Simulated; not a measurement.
# How the conductance of ZrC/GaN/ZrC changes with thickness, part 4 of 5

Aim: the conductance of ZrC/GaN/ZrC junctions as the barrier thickens. Both electrodes are ZrC rock salt(001); the barrier is GaN zinc blende(001) (Ga and Ga faces). In the first transport cell, after relaxation, the nearest pair of electrode and barrier is C–Ga at 2.93 Å, at a slant, at the lower face and C–Ga at 2.44 Å, at a slant, at the upper one. All share a net of side 3.33 Å, which strains the lower electrode by +0.0 % and the barrier by +3.5 %, against typed lattice constants near PBE's. The first steps treat the bulk electrodes alone.

PBE DFT, plane waves, PAW files (the session's first sound run).

So far, transmission at the Fermi level (a spin, zone mean): step 4 (T(E) of the junction) 0.0123. Also channels of the lower lead: step 4 0.36.

## 5. Conductance on a fine mesh, atomic planes in the barrier 5, gap between the electrodes 8.91 Å

Level of this step: PBE DFT, plane waves, PAW files; ballistic transmission by layer matching between semi-infinite leads.

System of this step: ZrC/GaN/ZrC. The cell holds 53 atoms: 24 C, 24 Zr, 3 Ga and 2 N. Its edges and angles: a = 3.330 Å, b = 3.330 Å, c = 74.727 Å, α = 90.0°, β = 90.0°, γ = 90.0°. Regions: left electrode, 24 atoms (12 C and 12 Zr); barrier, 5 atoms (3 Ga and 2 N); right electrode, 24 atoms (12 C and 12 Zr). Vacuum lies along c.

The conductance needs T(E) within ten thermal energies of the Fermi level, on steps under 1.5 kT, and a finer mesh (24×24), since the current can rest on few wavevectors.

Contents of input.yaml:

```yaml
crystal:
  lattice:
    - [3.33, 0.0, 0.0]
    - [0.0, 3.33, 0.0]
    - [0.0, 0.0, 74.7271753004]
  atoms:
    - { symbol: C, position: [0.5, 0.5, 0.0936740881] }
    - { symbol: Zr, position: [0.0, 0.0, 0.0936740881] }
    - { symbol: C, position: [0.0, 0.0, 0.1251692702] }
    - { symbol: Zr, position: [0.5, 0.5, 0.1251692702] }
    - { symbol: C, position: [0.5, 0.5, 0.1566644523] }
    - { symbol: Zr, position: [0.0, 0.0, 0.1566644523] }
    - { symbol: C, position: [0.0, 0.0, 0.1881596345] }
    - { symbol: Zr, position: [0.5, 0.5, 0.1881596345] }
    - { symbol: C, position: [0.5, 0.5, 0.2196548166] }
    - { symbol: Zr, position: [0.0, 0.0, 0.2196548166] }
    - { symbol: C, position: [0.0, 0.0, 0.2511499987] }
    - { symbol: Zr, position: [0.5, 0.5, 0.2511499987] }
    - { symbol: C, position: [0.5, 0.5, 0.2826451809] }
    - { symbol: Zr, position: [0.0, 0.0, 0.2826451809] }
    - { symbol: C, position: [0.0, 0.0, 0.314140363] }
    - { symbol: Zr, position: [0.5, 0.5, 0.314140363] }
    - { symbol: C, position: [0.5, 0.5, 0.3456355451] }
    - { symbol: Zr, position: [0.0, 0.0, 0.3456355451] }
    - { symbol: C, position: [0.0, 0.0, 0.3771307273] }
    - { symbol: Zr, position: [0.5, 0.5, 0.3771307273] }
    - { symbol: C, position: [0.5, 0.5, 0.4086259094] }
    - { symbol: Zr, position: [0.0, 0.0, 0.4086259094] }
    - { symbol: C, position: [0.0, 0.0, 0.4401693587] }
    - { symbol: Zr, position: [0.5, 0.5, 0.439337663] }
    - { symbol: Ga, position: [0.5, 0.0, 0.472476379] }
    - { symbol: "N", position: [0.0, 0.0, 0.4883577818] }
    - { symbol: Ga, position: [0.0, 0.5, 0.502315849] }
    - { symbol: "N", position: [0.5, 0.5, 0.5176608498] }
    - { symbol: Ga, position: [0.5, 0.0, 0.5322433133] }
    - { symbol: C, position: [0.0, 0.0, 0.5561745102] }
    - { symbol: Zr, position: [0.5, 0.5, 0.5616920038] }
    - { symbol: C, position: [0.5, 0.5, 0.5913740906] }
    - { symbol: Zr, position: [0.0, 0.0, 0.5913740906] }
    - { symbol: C, position: [0.0, 0.0, 0.6228692727] }
    - { symbol: Zr, position: [0.5, 0.5, 0.6228692727] }
    - { symbol: C, position: [0.5, 0.5, 0.6543644549] }
    - { symbol: Zr, position: [0.0, 0.0, 0.6543644549] }
    - { symbol: C, position: [0.0, 0.0, 0.685859637] }
    - { symbol: Zr, position: [0.5, 0.5, 0.685859637] }
    - { symbol: C, position: [0.5, 0.5, 0.7173548191] }
    - { symbol: Zr, position: [0.0, 0.0, 0.7173548191] }
    - { symbol: C, position: [0.0, 0.0, 0.7488500013] }
    - { symbol: Zr, position: [0.5, 0.5, 0.7488500013] }
    - { symbol: C, position: [0.5, 0.5, 0.7803451834] }
    - { symbol: Zr, position: [0.0, 0.0, 0.7803451834] }
    - { symbol: C, position: [0.0, 0.0, 0.8118403655] }
    - { symbol: Zr, position: [0.5, 0.5, 0.8118403655] }
    - { symbol: C, position: [0.5, 0.5, 0.8433355477] }
    - { symbol: Zr, position: [0.0, 0.0, 0.8433355477] }
    - { symbol: C, position: [0.0, 0.0, 0.8748307298] }
    - { symbol: Zr, position: [0.5, 0.5, 0.8748307298] }
    - { symbol: C, position: [0.5, 0.5, 0.9063259119] }
    - { symbol: Zr, position: [0.0, 0.0, 0.9063259119] }
kpoints:
  mp_grid: { grid: [8, 8, 1] }
scf:
  occupations: { method: fermi_dirac, width: 0.1 }
  max_iter: 150
hamiltonian:
  xc: pbe
output:
  transmission:
    kmesh: [24, 24]
    e_range: [-0.26, 0.27]
    de: 0.0375
    leads: [[10, 12], [41, 43]]
```

The run is started by

```bash
dft run input.yaml --threads 4 --pin off --max-ram 10240MiB --backend cpu --events-out ev --progress --plain --runs-dir out
```

Numbers of over 12 decimals in the logs are rounded to 6 here.

What it wrote:

```text
[...]
Crystal: 53 atoms, lattice volume = 828.642 Å³
Basis set: ecut = 420 eV, 16297 PW (Γ)
Bands: 270, of which v1, the nominal top of the filled ones, is band 217 counted from 1 (216 counted from 0)
Symmetry: 4 space group operations
[...]
k-points: 25 of 64
[...]
SCF iter   1: F=—  HF=-118589.362935 eV  |F-HF|=—  |Δ(HF+E_count)|=         —  Δρ=3.54e-3  dr2=1.62e1  ethr=1.77e-3  ⟨swp⟩=8.2  Hψ=28847  notcnv=0  defer=169
[...]
SCF iter  10: F=-118589.260989 eV  HF=-118589.260989 eV  |F-HF|=5.82e-9  |Δ(HF+E_count)|=   8.29e-9  Δρ=7.46e-7  dr2=1.12e-8  ethr=2.31e-11  ⟨swp⟩=17.4  Hψ=22997  notcnv=0
SCF 1 converged in 10 iterations: F = -118589.260989 eV  dr2 = 1.12e-8
[...]
transmission: 1099 of 10985 steps passed
transmission: 2197 of 10985 steps passed
[...]
transmission: 10985 of 10985 steps passed
SCF converged after 10 iterations
Free energy (F): -118589.260989 eV
[...]
Internal energy: -118588.957197 eV  (E = F + TS)
E sigma→0 (E₀):  -118589.109093 eV
Entropy (-TS):   -0.303792 eV (-5.732 meV/atom)
Fermi energy:    11.442652 eV
[...]
--- Band table (eV; the first three rows and the last of 25) ---
  k-point 0: bands = [... 213 lower, 11.4643, 11.4824, 11.4829, 11.5314, 11.5418, 11.5600, 11.5626, 11.6403, ... 49 higher]
  k-point 1: bands = [... 213 lower, 11.3226, 11.3589, 11.3593, 11.5309, 11.7206, 11.8146, 11.8311, 11.8475, ... 49 higher]
  k-point 2: bands = [... 213 lower, 10.3471, 10.3530, 11.2359, 11.7576, 12.5632, 12.9193, 12.9365, 12.9454, ... 49 higher]
  k-point 24: bands = [... 213 lower, 11.1975, 11.1978, 11.2464, 11.3056, 11.3810, 11.6113, 11.6147, 11.6682, ... 49 higher]
--- Transmission ---
  basis      : 97 plane waves across, 65 finite elements along
  points     : 169, standing for a mesh of 24 x 24
  filling    : by the input's occupations and mesh, since the crystals that have channels conduct as metals do. If one of these is a semiconductor, that mesh has misplaced its level
[...]
filled         : 20.4 meV under the level at which it is neutral
    channels       : 2.777778e-1 a spin
    conductance    : 2.1926e14 S/m² at 300 K; may be off by some 0.1 % by where its bands' edges are placed, 14.3 % from the k-mesh, 0.3 % from the distance to neutral
    slowest decay  : 0.0144 /Å at (0.3333, 0.2500)
[...]
filled         : 40.5 meV under the level at which it is neutral
    channels       : 3.055556e-1 a spin
[...]
slowest decay  : 0.0136 /Å at (0.1250, 0.0000)
  junction   : crystal 0 to crystal 1, 19.25 to 54.08 Å
    transmission   : 2.076216e-2 a spin
    conductance    : 1.6360e13 S/m² at 300 K (1.6333e13 on every other point, 1.7191e13 on every other energy)
    error estimate : 5.1 % from the energy spacing and 10.8 % from band edges of the leads and from resonances (wavevectors taken as independent; lower de), 35.3 % from the k-mesh, 11.0 % from the steps of its leads' Hamiltonians or their offsets (lay more layers), 11.0 % from the distance to neutral
    resistance     : 5.6555e-2 Ω µm² beyond half of each lead's own
```

Wall time 14 min (4 threads of Arm Neoverse V1, shared host); peak memory 6.5 GiB; 45 min of CPU time.

This step gave:

```yaml
free_energy: -118589.2610 eV
fermi_energy: 11.44 eV
transmission_at_the_fermi_level_a_spin_zone_mean: 0.02076
channels_of_the_lower_lead: 0.2778
channels_of_the_upper_lead: 0.3056
potential_step_in_the_lower_lead: 6.5 meV
ballistic_conductance_of_the_lower_lead: 2.19e14 S/m²
potential_step_in_the_upper_lead: 5.3 meV
ballistic_conductance_of_the_upper_lead: 2.23e14 S/m²
junction_conductance: 1.64e13 S/m²
error_estimates_by_source_in_the_log_s_order: 5.1, 10.8, 35.3, 11, 11 %
resistance_area_product_beyond_the_leads: 0.05656 Ω um²
```

One spin. The transmission, zone mean by energy, zero at the Fermi level:

```
energy (eV)  transmission, zone mean
     -0.260                   0.0243
     -0.223                   0.0254
     -0.185                   0.0243
     -0.147                   0.0226
     -0.110                   0.0265
     -0.072                   0.0294
     -0.035                   0.0270
      0.003                   0.0208
      0.040                   0.0190
      0.077                   0.0179
      0.115                   0.0219
      0.152                   0.0231
      0.190                   0.0202
      0.228                   0.0124
      0.265                   0.0105
```

One spin. Open channels, zone mean against energy, zero at the Fermi level:

```
energy (eV)  lower lead  upper lead
     -0.260       0.410       0.438
     -0.223       0.347       0.361
     -0.185       0.354       0.354
     -0.147       0.340       0.347
     -0.110       0.361       0.347
     -0.072       0.347       0.347
     -0.035       0.319       0.333
      0.003       0.278       0.306
      0.040       0.292       0.292
      0.077       0.316       0.333
      0.115       0.351       0.365
      0.152       0.372       0.378
      0.190       0.420       0.378
      0.228       0.372       0.399
      0.265       0.427       0.372
```

Transmission over k1 and k2. At 0.0025 eV from the Fermi level; zeros and values more than six decades under the largest are shown at that floor.

log10 of the mean of each cell; the least values stand at a floor. Values, 12 rows by 16 columns:
```
-2.4 -2.4 -1.1 -6.2 -6.2 -6.2 -6.2 -6.2 -6.2 -6.2 -6.2 -6.2 -6.2 -6.2 -1.1 -2.1
-6.2 -3.5 -1.1 -2.4 -6.2 -6.2 -6.2 -6.2 -6.2 -6.2 -6.2 -6.2 -3.0 -2.3 -1.1 -3.8
-6.2 -6.2 -4.2 -3.2 -2.7 -3.1 -6.2 -6.2 -6.2 -6.2 -6.2 -2.8 -2.8 -3.4 -6.2 -6.2
-6.2 -6.2 -6.2 -6.2 -4.0 -4.3 -6.2 -6.2 -6.2 -6.2 -6.2 -4.0 -4.3 -6.2 -6.2 -6.2
-6.2 -6.2 -6.2 -6.2 -6.2 -6.2 -1.5 -0.8 -0.9 -0.9 -2.5 -6.2 -6.2 -6.2 -6.2 -6.2
-6.2 -6.2 -6.2 -6.2 -6.2 -6.2 -0.8 -0.3 -0.3 -0.3 -6.2 -6.2 -6.2 -6.2 -6.2 -6.2
-6.2 -6.2 -6.2 -6.2 -6.2 -6.2 -1.1 -0.5 -0.4 -0.5 -2.5 -6.2 -6.2 -6.2 -6.2 -6.2
-6.2 -6.2 -6.2 -6.2 -6.2 -6.2 -3.5 -3.5 -6.2 -3.2 -6.2 -6.2 -6.2 -6.2 -6.2 -6.2
-6.2 -6.2 -6.2 -3.4 -3.0 -3.1 -6.2 -6.2 -6.2 -6.2 -6.2 -2.8 -3.6 -3.7 -6.2 -6.2
-6.2 -6.2 -2.9 -2.6 -2.9 -6.2 -6.2 -6.2 -6.2 -6.2 -6.2 -6.2 -2.6 -2.8 -2.9 -6.2
-6.2 -3.3 -0.8 -2.7 -6.2 -6.2 -6.2 -6.2 -6.2 -6.2 -6.2 -6.2 -6.2 -2.4 -0.8 -3.6
-1.7 -2.4 -6.2 -6.2 -6.2 -6.2 -6.2 -6.2 -6.2 -6.2 -6.2 -6.2 -6.2 -6.2 -6.2 -2.1
```
Columns: k1 (b1) from -0.5 to 0.458; rows upwards: k2 (b2) from -0.5 to 0.458.

G = 1.6e13 S/m² (1/G = 0.0611 Ω µm²). The largest error estimate is 35 %, from the mesh across the current. In the worse lead the potential repeats within 6.5 meV, which the program lets pass, though it still puts 11 % of error on the junction's conductance through them. By hand, Landauer's formula with T at one energy: G = (e²/h) ΣT / A = 3.874e-5 S × 0.0415 / 11.09 Å² = 1.5e13 S/m², with T summed over both spins. The printed value averages T over the Fermi window and is 1.1 times this.

## 6. Conductance on a fine mesh, atomic planes in the barrier 7, gap between the electrodes 11.09 Å

System of this step: ZrC/GaN/ZrC. The cell holds 55 atoms: 24 C, 24 Zr, 4 Ga and 3 N. Cell: a = 3.330 Å, b = 3.330 Å, c = 76.913 Å, α = 90.0°, β = 90.0°, γ = 90.0°. Regions: left electrode, 24 atoms (12 C and 12 Zr); barrier, 7 atoms (4 Ga and 3 N); right electrode, 24 atoms (12 C and 12 Zr). Vacuum lies along c.

Barrier layers are added or taken out in the middle, and the relaxed faces stay.

Contents of input.yaml:

```yaml
crystal:
  lattice:
    - [3.33, 0.0, 0.0]
    - [0.0, 3.33, 0.0]
    - [0.0, 0.0, 76.913300456]
  atoms:
    - { symbol: C, position: [0.5, 0.5, 0.091011567] }
    - { symbol: Zr, position: [0.0, 0.0, 0.091011567] }
    - { symbol: C, position: [0.0, 0.0, 0.1216115541] }
    - { symbol: Zr, position: [0.5, 0.5, 0.1216115541] }
    - { symbol: C, position: [0.5, 0.5, 0.1522115411] }
    - { symbol: Zr, position: [0.0, 0.0, 0.1522115411] }
    - { symbol: C, position: [0.0, 0.0, 0.1828115281] }
    - { symbol: Zr, position: [0.5, 0.5, 0.1828115281] }
    - { symbol: C, position: [0.5, 0.5, 0.2134115152] }
    - { symbol: Zr, position: [0.0, 0.0, 0.2134115152] }
    - { symbol: C, position: [0.0, 0.0, 0.2440115022] }
    - { symbol: Zr, position: [0.5, 0.5, 0.2440115022] }
    - { symbol: C, position: [0.5, 0.5, 0.2746114892] }
    - { symbol: Zr, position: [0.0, 0.0, 0.2746114892] }
    - { symbol: C, position: [0.0, 0.0, 0.3052114762] }
    - { symbol: Zr, position: [0.5, 0.5, 0.3052114762] }
    - { symbol: C, position: [0.5, 0.5, 0.3358114633] }
    - { symbol: Zr, position: [0.0, 0.0, 0.3358114633] }
    - { symbol: C, position: [0.0, 0.0, 0.3664114503] }
    - { symbol: Zr, position: [0.5, 0.5, 0.3664114503] }
    - { symbol: C, position: [0.5, 0.5, 0.3970114373] }
    - { symbol: Zr, position: [0.0, 0.0, 0.3970114373] }
    - { symbol: C, position: [0.0, 0.0, 0.4276583196] }
    - { symbol: Zr, position: [0.5, 0.5, 0.4268502634] }
    - { symbol: Ga, position: [0.5, 0.0, 0.4590470698] }
    - { symbol: "N", position: [0.0, 0.0, 0.4744770716] }
    - { symbol: Ga, position: [0.0, 0.5, 0.4880384054] }
    - { symbol: "N", position: [0.5, 0.5, 0.5028288093] }
    - { symbol: Ga, position: [0.5, 0.0, 0.5165079633] }
    - { symbol: "N", position: [0.0, 0.0, 0.5313704909] }
    - { symbol: Ga, position: [0.0, 0.5, 0.5455384736] }
    - { symbol: C, position: [0.5, 0.5, 0.5687894683] }
    - { symbol: Zr, position: [0.0, 0.0, 0.574150137] }
    - { symbol: C, position: [0.0, 0.0, 0.6029885627] }
    - { symbol: Zr, position: [0.5, 0.5, 0.6029885627] }
    - { symbol: C, position: [0.5, 0.5, 0.6335885497] }
    - { symbol: Zr, position: [0.0, 0.0, 0.6335885497] }
    - { symbol: C, position: [0.0, 0.0, 0.6641885367] }
    - { symbol: Zr, position: [0.5, 0.5, 0.6641885367] }
    - { symbol: C, position: [0.5, 0.5, 0.6947885238] }
    - { symbol: Zr, position: [0.0, 0.0, 0.6947885238] }
    - { symbol: C, position: [0.0, 0.0, 0.7253885108] }
    - { symbol: Zr, position: [0.5, 0.5, 0.7253885108] }
    - { symbol: C, position: [0.5, 0.5, 0.7559884978] }
    - { symbol: Zr, position: [0.0, 0.0, 0.7559884978] }
    - { symbol: C, position: [0.0, 0.0, 0.7865884848] }
    - { symbol: Zr, position: [0.5, 0.5, 0.7865884848] }
    - { symbol: C, position: [0.5, 0.5, 0.8171884719] }
    - { symbol: Zr, position: [0.0, 0.0, 0.8171884719] }
    - { symbol: C, position: [0.0, 0.0, 0.8477884589] }
    - { symbol: Zr, position: [0.5, 0.5, 0.8477884589] }
    - { symbol: C, position: [0.5, 0.5, 0.8783884459] }
    - { symbol: Zr, position: [0.0, 0.0, 0.8783884459] }
    - { symbol: C, position: [0.0, 0.0, 0.908988433] }
    - { symbol: Zr, position: [0.5, 0.5, 0.908988433] }
kpoints:
  mp_grid: { grid: [8, 8, 1] }
scf:
  occupations: { method: fermi_dirac, width: 0.1 }
  max_iter: 150
hamiltonian:
  xc: pbe
output:
  transmission:
    kmesh: [24, 24]
    e_range: [-0.26, 0.27]
    de: 0.0375
    leads: [[10, 12], [43, 45]]
```

What it wrote:

```text
[...]
Crystal: 55 atoms, lattice volume = 852.884 Å³
Basis set: ecut = 420 eV, 16793 PW (Γ)
Bands: 281, of which v1, the nominal top of the filled ones, is band 226 counted from 1 (225 counted from 0)
Symmetry: 4 space group operations
[...]
k-points: 25 of 64
[...]
SCF iter   1: F=—  HF=-122757.169968 eV  |F-HF|=—  |Δ(HF+E_count)|=         —  Δρ=3.46e-3  dr2=1.30e1  ethr=1.77e-3  ⟨swp⟩=8.7  Hψ=29917  notcnv=0  defer=172
[...]
SCF iter  10: F=-122757.073753 eV  HF=-122757.073753 eV  |F-HF|=7.60e-9  |Δ(HF+E_count)|=   1.62e-8  Δρ=9.86e-7  dr2=1.68e-8  ethr=2.22e-11  ⟨swp⟩=19.4  Hψ=24945  notcnv=0
SCF 1 converged in 10 iterations: F = -122757.073753 eV  dr2 = 1.68e-8
[...]
transmission: 1150 of 11492 steps passed
transmission: 2300 of 11492 steps passed
[...]
transmission: 11492 of 11492 steps passed
SCF converged after 10 iterations
Free energy (F): -122757.073753 eV
[...]
Internal energy: -122756.768070 eV  (E = F + TS)
E sigma→0 (E₀):  -122756.920912 eV
Entropy (-TS):   -0.305684 eV (-5.558 meV/atom)
Fermi energy:    11.420714 eV
[...]
--- Band table (eV; the first three rows and the last of 25) ---
  k-point 0: bands = [... 222 lower, 11.4417, 11.4609, 11.4614, 11.5074, 11.5178, 11.5382, 11.5409, 11.6151, ... 51 higher]
  k-point 1: bands = [... 222 lower, 11.3015, 11.3370, 11.3372, 11.5091, 11.6704, 11.7894, 11.8082, 11.8246, ... 51 higher]
  k-point 2: bands = [... 222 lower, 10.3254, 10.3315, 11.2812, 11.6703, 12.5232, 12.8918, 12.9079, 12.9202, ... 51 higher]
  k-point 24: bands = [... 222 lower, 11.1755, 11.1758, 11.2213, 11.3044, 11.3579, 11.5895, 11.5925, 11.6455, ... 51 higher]
--- Transmission ---
  basis      : 97 plane waves across, 68 finite elements along
  points     : 169, standing for a mesh of 24 x 24
[...]
filled         : 19.8 meV under the level at which it is neutral
    channels       : 2.777778e-1 a spin
[...]
slowest decay  : 0.0051 /Å at (0.3333, 0.2500)
[...]
filled         : 41.5 meV under the level at which it is neutral
    channels       : 3.055556e-1 a spin
[...]
slowest decay  : 0.0017 /Å at (0.1250, 0.0000)
  junction   : crystal 0 to crystal 1, 19.25 to 56.27 Å
    transmission   : 1.592026e-2 a spin
[...]
resistance     : 7.6290e-2 Ω µm² beyond half of each lead's own
```

Wall time 15 min (4 threads); peak memory 6.8 GiB.

Numbers from this step:

```
free energy                                         : -122757.0738 eV
Fermi energy                                        : 11.42 eV
transmission at the Fermi level (a spin, zone mean) : 0.01592
potential step in the lower lead                    : 6.7 meV
potential step in the upper lead                    : 5.7 meV
junction conductance                                : 1.24e13 S/m²
error estimates by source, in the log's order       : 3.9, 4.5, 37.8, 8.6, 4.1 %
resistance-area product beyond the leads            : 0.07629 Ω um²
```

One spin. The transmission, zone mean by energy, zero at the Fermi level:

```
energy (eV)  transmission, zone mean
     -0.260                   0.0168
     -0.223                   0.0177
     -0.185                   0.0184
     -0.147                   0.0194
     -0.110                   0.0204
     -0.072                   0.0227
     -0.035                   0.0208
      0.003                   0.0159
      0.040                   0.0154
      0.077                   0.0173
      0.115                   0.0209
      0.152                   0.0231
      0.190                   0.0193
      0.228                   0.0115
      0.265                  0.00933
```

One spin. The open channels, zone mean by energy, zero at the Fermi level:

```
energy (eV)  lower lead  upper lead
     -0.260       0.396       0.438
     -0.223       0.347       0.368
     -0.185       0.354       0.354
     -0.147       0.340       0.347
     -0.110       0.361       0.347
     -0.072       0.347       0.347
     -0.035       0.319       0.333
      0.003       0.278       0.306
      0.040       0.319       0.292
      0.077       0.316       0.306
      0.115       0.351       0.372
      0.152       0.372       0.378
      0.190       0.420       0.378
      0.228       0.372       0.399
      0.265       0.427       0.372
```

Transmission over k1 and k2. At 0.0025 eV from the Fermi level; zeros and values more than six decades under the largest are shown at that floor.

log10 of the mean of each cell; the least values stand at a floor. Values, 12 rows by 16 columns:
```
-3.3 -3.3 -6.1 -6.1 -6.1 -6.1 -6.1 -6.1 -6.1 -6.1 -6.1 -6.1 -6.1 -6.1 -5.4 -3.0
-6.1 -3.5 -2.5 -3.4 -6.1 -6.1 -6.1 -6.1 -6.1 -6.1 -6.1 -6.1 -4.3 -3.2 -2.5 -3.8
-6.1 -6.1 -3.4 -3.2 -3.7 -4.1 -6.1 -6.1 -6.1 -6.1 -6.1 -3.8 -3.6 -3.0 -6.1 -6.1
-6.1 -6.1 -6.1 -6.1 -5.1 -5.9 -6.1 -6.1 -6.1 -6.1 -6.1 -5.6 -5.2 -6.1 -6.1 -6.1
-6.1 -6.1 -6.1 -6.1 -6.1 -6.1 -1.8 -1.0 -1.0 -1.2 -3.2 -6.1 -6.1 -6.1 -6.1 -6.1
-6.1 -6.1 -6.1 -6.1 -6.1 -6.1 -0.7 -0.3 -0.3 -0.3 -6.1 -6.1 -6.1 -6.1 -6.1 -6.1
-6.1 -6.1 -6.1 -6.1 -6.1 -6.1 -1.2 -0.5 -0.4 -0.6 -3.2 -6.1 -6.1 -6.1 -6.1 -6.1
-6.1 -6.1 -6.1 -6.1 -6.1 -6.1 -3.9 -3.9 -6.1 -3.6 -6.1 -6.1 -6.1 -6.1 -6.1 -6.1
-6.1 -6.1 -6.1 -3.8 -4.0 -4.1 -6.1 -6.1 -6.1 -6.1 -6.1 -3.8 -4.0 -4.1 -6.1 -6.1
-6.1 -6.1 -2.5 -3.1 -3.9 -6.1 -6.1 -6.1 -6.1 -6.1 -6.1 -6.1 -3.6 -2.9 -2.6 -6.1
-6.1 -3.5 -3.1 -3.9 -6.1 -6.1 -6.1 -6.1 -6.1 -6.1 -6.1 -6.1 -6.1 -3.6 -3.1 -3.8
-2.1 -3.3 -6.1 -6.1 -6.1 -6.1 -6.1 -6.1 -6.1 -6.1 -6.1 -6.1 -6.1 -6.1 -6.1 -3.0
```
Columns: k1 (b1) from -0.5 to 0.458; rows upwards: k2 (b2) from -0.5 to 0.458.

G = 1.2e13 S/m² (1/G = 0.0808 Ω µm²), 0.76 times the step before of this kind, a change inside the error estimates. The largest error estimate is 38 %, from the mesh across the current. In the worse lead the potential repeats within 6.7 meV, which the program lets pass, though it still puts 8.6 % of error on the junction's conductance through them.

(Continued in part 5 of 5.)

[Logs are printed without paths, hosts, clocks, repeated set-up lines and the standing remarks that a program may print on its own settings, such as how far it seeks lower states.]

[Hosts, paths, dates, database ids (printed as entryN), source tags and the programs' standing remarks are cut or masked in the printed files.]
